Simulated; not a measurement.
# Calculated records

```
I(V) of Co(0001) / 4.5 Å vacuum / Co(0001)
1.0
     2.50540    0.00000    0.00000
    -1.25270    2.16974    0.00000
     0.00000    0.00000   63.48230
Co
24
Direct
  0.33333 0.66667 0.11027
  0.66667 0.33333 0.14248
  0.33333 0.66667 0.17468
  0.66667 0.33333 0.20689
  0.33333 0.66667 0.23910
  0.66667 0.33333 0.27131
  0.33333 0.66667 0.30352
  0.66667 0.33333 0.33572
  0.33333 0.66667 0.36793
  0.66667 0.33333 0.40014
  0.33333 0.66667 0.43235
  0.66667 0.33333 0.46456
  0.66667 0.33333 0.53544
  0.33333 0.66667 0.56765
  0.66667 0.33333 0.59986
  0.33333 0.66667 0.63207
  0.66667 0.33333 0.66428
  0.33333 0.66667 0.69648
  0.66667 0.33333 0.72869
  0.33333 0.66667 0.76090
  0.66667 0.33333 0.79311
  0.33333 0.66667 0.82532
  0.66667 0.33333 0.85752
  0.33333 0.66667 0.88973
# method: plane-wave DFT, PBE, PAW files, collinear spin; density and current solved under bias between two reservoirs (Landauer), atoms on ideal sites (and 1 further level or step)
# program: unnamed code
# settings of one run: cutoff 420 eV, 9×9×1 k-mesh, Fermi-Dirac occupations, smearing width 0.1 eV, left face Co(0001), right face Co(0001), gap 4.5 A, plane to plane, alignment antiparallel, starting moments on Co, summing to 0 μB
# cost: 2 runs, 57 min in all on 4 threads of Arm Neoverse V2, shared host (the runs of this entry)
# notes: The run is spin-polarised, with a total moment of 0.00 μB a cell (absolute 42.71). The program’s warnings: xc potential rough in thin density. On every other k-point the current of the parallel run differs by up to 2.6 % (at 0.5 V), a sign, though no proof, that the mesh serves. One magnetic start was tried for each arrangement, and the two spins conduct in parallel without mixing.
# conductance at 0 V, parallel moments: 2.0e14 S/m²
# current density at 0.2 V, parallel moments: 3.05e13 A/m²
# current density at 0.5 V, parallel moments: 6.55e13 A/m²
# current density at 1 V, parallel moments: 1.21e14 A/m²
# voltage drop at 1 V, parallel moments: 0.934 V
# tunnel magnetoresistance (at zero bias): 40.8 %
# tunnel magnetoresistance (of the current at 0.2 V): 19.9 %
# tunnel magnetoresistance (of the current at 0.5 V): 20.4 %
# tunnel magnetoresistance (of the current at 1 V): 0.729 %
```

[Logs are printed without paths, hosts, clocks, repeated set-up lines and the standing remarks that a program may print on its own settings, such as how far it seeks lower states.]

[Hosts, paths, dates, database ids (printed as entryN), source tags and the programs' standing remarks are cut or masked in the printed files.]
